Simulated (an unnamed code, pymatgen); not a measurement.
## Powder patterns of Zn7Sn with pymatgen

Wanted: positions, intensities and indices of the lines of Zn7Sn. The structure is made up (other elements in a known structure type) and was relaxed with DFT (PBEsol) in that symmetry; it need not be stable.

Library: pymatgen 2026.9.24; kinematic powder X-ray diffraction, neutral independent atoms without anomalous dispersion, Lorentz-polarisation factor of an unpolarised beam without monochromator. For the neutron runs: kinematic powder neutron diffraction, constant wavelength, bound coherent scattering lengths of natural elements, Lorentz factor 1/(sin² θ cos θ), nuclear scattering alone.

## Run 1: Cu Kα1 X-rays, λ = 1.54056 Å

sample.cif:

```cif
data_sample
_cell_length_a 7.97535
_cell_length_b 7.97535
_cell_length_c 7.97535
_cell_angle_alpha 90.0000
_cell_angle_beta 90.0000
_cell_angle_gamma 90.0000
_space_group_name_H-M_alt 'P 1'
_space_group_IT_number 1
loop_
_space_group_symop_operation_xyz
  'x,y,z'
loop_
_atom_site_label
_atom_site_type_symbol
_atom_site_fract_x
_atom_site_fract_y
_atom_site_fract_z
_atom_site_occupancy
  Sn1 Sn 0.000000 0.000000 0.000000 1
  Sn2 Sn 0.000000 0.500000 0.500000 1
  Sn3 Sn 0.500000 0.000000 0.500000 1
  Sn4 Sn 0.500000 0.500000 0.000000 1
  Zn1 Zn 0.500000 0.000000 0.000000 1
  Zn2 Zn 0.000000 0.750000 0.750000 1
  Zn3 Zn 0.750000 0.000000 0.750000 1
  Zn4 Zn 0.250000 0.750000 0.000000 1
  Zn5 Zn 0.000000 0.250000 0.750000 1
  Zn6 Zn 0.250000 0.000000 0.750000 1
  Zn7 Zn 0.250000 0.250000 0.000000 1
  Zn8 Zn 0.500000 0.500000 0.500000 1
  Zn9 Zn 0.000000 0.250000 0.250000 1
  Zn10 Zn 0.750000 0.500000 0.250000 1
  Zn11 Zn 0.250000 0.250000 0.500000 1
  Zn12 Zn 0.000000 0.750000 0.250000 1
  Zn13 Zn 0.250000 0.500000 0.250000 1
  Zn14 Zn 0.250000 0.750000 0.500000 1
  Zn15 Zn 0.000000 0.000000 0.500000 1
  Zn16 Zn 0.500000 0.750000 0.250000 1
  Zn17 Zn 0.250000 0.000000 0.250000 1
  Zn18 Zn 0.750000 0.750000 0.500000 1
  Zn19 Zn 0.500000 0.250000 0.250000 1
  Zn20 Zn 0.750000 0.000000 0.250000 1
  Zn21 Zn 0.750000 0.250000 0.500000 1
  Zn22 Zn 0.000000 0.500000 0.000000 1
  Zn23 Zn 0.500000 0.250000 0.750000 1
  Zn24 Zn 0.250000 0.500000 0.750000 1
  Zn25 Zn 0.750000 0.250000 0.000000 1
  Zn26 Zn 0.500000 0.750000 0.750000 1
  Zn27 Zn 0.750000 0.500000 0.750000 1
  Zn28 Zn 0.750000 0.750000 0.000000 1
```

run.py:

```python
from pymatgen.analysis.diffraction.xrd import ATOMIC_SCATTERING_PARAMS, XRDCalculator
from pymatgen.core import Structure

# the library's third Sn coefficient (2.118) makes f(Sn) 14 % too large; refitted to Waasmaier-Kirfel values
ATOMIC_SCATTERING_PARAMS["Sn"][2][0] = 2.78
s = Structure.from_file("sample.cif")
print(s.composition.formula, "|", len(s), "sites | density %.3f g/cm^3" % s.density)
calc = XRDCalculator(wavelength="CuKa1")
pat = calc.get_pattern(s, two_theta_range=(0, 80))
from math import pi
print("  2theta        Q        d        I  hkl")
for tt, d, i, hkls in zip(pat.x, pat.d_hkls, pat.y, pat.hkls):
    if i >= 0.5:
        print(f"{tt:8.3f} {2 * pi / d:8.4f} {d:8.4f} {i:8.2f}  " + " ".join("(" + " ".join(map(str, h["hkl"])) + ")x%d" % h["multiplicity"] for h in hkls))
```

```console
$ python run.py
```

```text
Zn28 Sn4 | 32 sites | density 7.549 g/cm^3
  2theta        Q        d        I  hkl
  19.260   1.3646   4.6046     3.56  (1 1 1)x8
  22.275   1.5757   3.9877     1.89  (2 0 0)x6
  31.707   2.2283   2.8197     1.54  (2 2 0)x12
  37.366   2.6129   2.4047     1.98  (3 1 1)x24
  39.093   2.7291   2.3023   100.00  (2 2 2)x8
  45.453   3.1513   1.9938    48.17  (4 0 0)x6
  49.795   3.4341   1.8297     0.87  (3 3 1)x24
  51.180   3.5233   1.7833     0.80  (4 2 0)x24
  56.479   3.8595   1.6280     0.60  (4 2 2)x24
  60.246   4.0937   1.5349     0.67  (5 1 1)x24 (3 3 3)x8
  66.234   4.4566   1.4099    29.38  (4 4 0)x12
  69.694   4.6608   1.3481     0.66  (5 3 1)x48
  79.682   5.2258   1.2023    33.81  (6 2 2)x24
```

Time and hardware: 1.3 s on 4 threads of INTEL(R) XEON(R) PLATINUM 8581C CPU @ 2.10GHz (Emerald Rapids) (shared host), peak memory 0.16 GiB.

13 lines are printed; the strongest is 222 at 39.09° (d = 2.302 Å).

## Run 2: neutrons of λ = 1.594 Å

run.py:

```python
from pymatgen.analysis.diffraction.neutron import NDCalculator
from pymatgen.core import Structure

s = Structure.from_file("sample.cif")
print(s.composition.formula, "|", len(s), "sites | density %.3f g/cm^3" % s.density)
calc = NDCalculator(wavelength=1.594, debye_waller_factors={"Sn": 0.39, "Zn": 0.45})
pat = calc.get_pattern(s, two_theta_range=(10, 90))
rows = sorted(zip(pat.y, pat.x, pat.d_hkls, pat.hkls), key=lambda r: -r[0])[:25]
print("the strongest lines\n     I   2theta       d  hkl")
for i, tt, d, hkls in rows:
    print("%6.1f %8.3f %7.4f  " % (i, tt, d) + " ".join("(" + " ".join(map(str, h["hkl"])) + ")x%d" % h["multiplicity"] for h in hkls))
```

```console
$ python run.py
```

```text
Zn28 Sn4 | 32 sites | density 7.549 g/cm^3
the strongest lines
     I   2theta       d  hkl
 100.0   40.507  2.3023  (2 2 2)x8
  91.7   83.040  1.2023  (6 2 2)x24
  59.7   68.847  1.4099  (4 4 0)x12
  56.8   47.123  1.9938  (4 0 0)x6
  28.7   87.634  1.1511  (4 4 4)x8
   0.1   19.935  4.6046  (1 1 1)x8
   0.0   38.712  2.4047  (3 1 1)x24
   0.0   72.486  1.3481  (5 3 1)x48
   0.0   32.837  2.8197  (2 2 0)x12
   0.0   23.058  3.9877  (2 0 0)x6
   0.0   62.566  1.5349  (5 1 1)x24 (3 3 3)x8
   0.0   51.647  1.8297  (3 3 1)x24
   0.0   53.092  1.7833  (4 2 0)x24
   0.0   58.625  1.6280  (4 2 2)x24
   0.0   73.682  1.3292  (4 4 2)x24 (6 0 0)x6
   0.0   78.400  1.2610  (6 2 0)x24
   0.0   81.885  1.2162  (5 3 3)x24
```

It took 1.2 s on 4 threads of INTEL(R) XEON(R) PLATINUM 8581C CPU @ 2.10GHz (Emerald Rapids), with other jobs on the host, peak memory 0.16 GiB.

17 lines are printed; the strongest is 222 at 40.51° (d = 2.302 Å).

## Run 3: Cu Kα1 X-rays, λ = 1.54056 Å

Contents of run.py:

```python
from pymatgen.analysis.diffraction.xrd import ATOMIC_SCATTERING_PARAMS, XRDCalculator
from pymatgen.core import Structure

# the library's third Sn coefficient (2.118) makes f(Sn) 14 % too large; refitted to Waasmaier-Kirfel values
ATOMIC_SCATTERING_PARAMS["Sn"][2][0] = 2.78
s = Structure.from_file("sample.cif")
print(s.composition.formula, "|", len(s), "sites | density %.3f g/cm^3" % s.density)
calc = XRDCalculator(wavelength="CuKa1", debye_waller_factors={"Sn": 1.05, "Zn": 1.37})
pat = calc.get_pattern(s, two_theta_range=(10, 115))
rows = sorted(zip(pat.y, pat.x, pat.d_hkls, pat.hkls), key=lambda r: -r[0])[:25]
print("the strongest lines\n     I   2theta       d  hkl")
for i, tt, d, hkls in rows:
    print("%6.1f %8.3f %7.4f  " % (i, tt, d) + " ".join("(" + " ".join(map(str, h["hkl"])) + ")x%d" % h["multiplicity"] for h in hkls))
```

```console
$ python run.py
```

```text
Zn28 Sn4 | 32 sites | density 7.549 g/cm^3
the strongest lines
     I   2theta       d  hkl
 100.0   39.093  2.3023  (2 2 2)x8
  46.2   45.453  1.9938  (4 0 0)x6
  24.4   79.682  1.2023  (6 2 2)x24
  23.9   66.234  1.4099  (4 4 0)x12
  10.6  114.701  0.9148  (6 6 2)x24
   6.8   84.002  1.1511  (4 4 4)x8
   4.0   19.260  4.6046  (1 1 1)x8
   3.1  101.187  0.9969  (8 0 0)x6
   2.1   37.366  2.4047  (3 1 1)x24
   2.1   22.275  3.9877  (2 0 0)x6
   1.7   31.707  2.8197  (2 2 0)x12
   0.9   49.795  1.8297  (3 3 1)x24
   0.8   51.180  1.7833  (4 2 0)x24
   0.7   60.246  1.5349  (5 1 1)x24 (3 3 3)x8
   0.6   69.694  1.3481  (5 3 1)x48
   0.6   56.479  1.6280  (4 2 2)x24
   0.4   95.781  1.0383  (5 5 3)x24 (7 3 1)x48
   0.4   70.830  1.3292  (4 4 2)x24 (6 0 0)x6
   0.3   87.219  1.1168  (5 5 1)x24 (7 1 1)x24
   0.3   92.565  1.0658  (6 4 2)x48
   0.3  113.530  0.9209  (7 5 1)x48 (5 5 5)x8
   0.3  105.583  0.9672  (8 2 0)x24 (6 4 4)x24
   0.3   75.301  1.2610  (6 2 0)x24
   0.2   78.593  1.2162  (5 3 3)x24
   0.2  110.076  0.9399  (8 2 2)x24 (6 6 0)x12
```

Run time: 1.2 s on 4 threads of INTEL(R) XEON(R) PLATINUM 8581C CPU @ 2.10GHz (Emerald Rapids) (shared host), peak memory 0.21 GiB.

25 lines are printed; the strongest is 222 at 39.09° (d = 2.302 Å).

## Run 4

File run.py:

```python
from pymatgen.analysis.diffraction.xrd import ATOMIC_SCATTERING_PARAMS, XRDCalculator
from pymatgen.core import Lattice, Structure

# the library's third Sn coefficient (2.118) makes f(Sn) 14 % too large; refitted to Waasmaier-Kirfel values
ATOMIC_SCATTERING_PARAMS["Sn"][2][0] = 2.78
s = Structure.from_spacegroup(
    "Fm-3m", Lattice.cubic(7.97535),
    ["Sn", "Zn", "Zn"],
    [[0, 0, 0],
     [0.5, 0, 0],
     [0, 0.75, 0.75]], tol=1e-3)
print(s.composition.formula, "|", len(s), "sites | density %.3f g/cm^3" % s.density)
calc = XRDCalculator(wavelength="CoKa", debye_waller_factors={"Sn": 0.0081, "Zn": 0.0139})
pat = calc.get_pattern(s, two_theta_range=(0, 115))
print("2theta      d       I   hkl x multiplicity")
for tt, d, i, hkls in zip(pat.x, pat.d_hkls, pat.y, pat.hkls):
    if i >= 0.1:
        print("%7.3f %7.4f %7.2f  " % (tt, d, i) + " ".join("(" + " ".join(map(str, h["hkl"])) + ")x%d" % h["multiplicity"] for h in hkls))
```

```console
$ python run.py
```

```text
Zn28 Sn4 | 32 sites | density 7.549 g/cm^3
2theta      d       I   hkl x multiplicity
 22.419  4.6046    3.70  (1 1 1)x8
 25.944  3.9877    1.95  (2 0 0)x6
 37.018  2.8197    1.57  (2 2 0)x12
 43.709  2.4047    1.99  (3 1 1)x24
 45.760  2.3023  100.00  (2 2 2)x8
 53.352  1.9938   47.61  (4 0 0)x6
 58.580  1.8297    0.86  (3 3 1)x24
 60.257  1.7833    0.79  (4 2 0)x24
 66.713  1.6280    0.59  (4 2 2)x24
 71.352  1.5349    0.66  (5 1 1)x24 (3 3 3)x8
 78.826  1.4099   29.90  (4 4 0)x12
 83.212  1.3481    0.70  (5 3 1)x48
 84.664  1.3292    0.42  (4 4 2)x24 (6 0 0)x6
 90.445  1.2610    0.30  (6 2 0)x24
 94.781  1.2162    0.29  (5 3 3)x24
 96.232  1.2023   40.04  (6 2 2)x24
102.083  1.1511   12.60  (4 4 4)x8
106.554  1.1168    0.55  (5 5 1)x24 (7 1 1)x24
108.066  1.1060    0.28  (6 4 0)x24
114.260  1.0658    0.58  (6 4 2)x48
```

Run time: 1.4 s on 4 threads of INTEL(R) XEON(R) PLATINUM 8581C CPU @ 2.10GHz (Emerald Rapids), with other jobs on the host, peak memory 0.21 GiB.

What went wrong?

The fault: U values given where B is asked. The program takes B = 8π²U, about 79 times U, so these values damp almost nothing and high-angle lines come out too strong. This output isn't the pattern of the compound under the conditions meant.

**Reading.** The cell of run 1 is cubic, Fm-3m. All indices obey h, k, l all odd or all even, so the lattice is face-centred (F). The space group sets no further condition on zones or rows. Absences alone leave F23, Fm-3, F432, F-43m and Fm-3m; intensities must choose among them.

[Logs are printed without paths, hosts, clocks, repeated set-up lines and the standing remarks that a program may print on its own settings, such as how far it seeks lower states.]

[A formula made up here can match a known compound.]
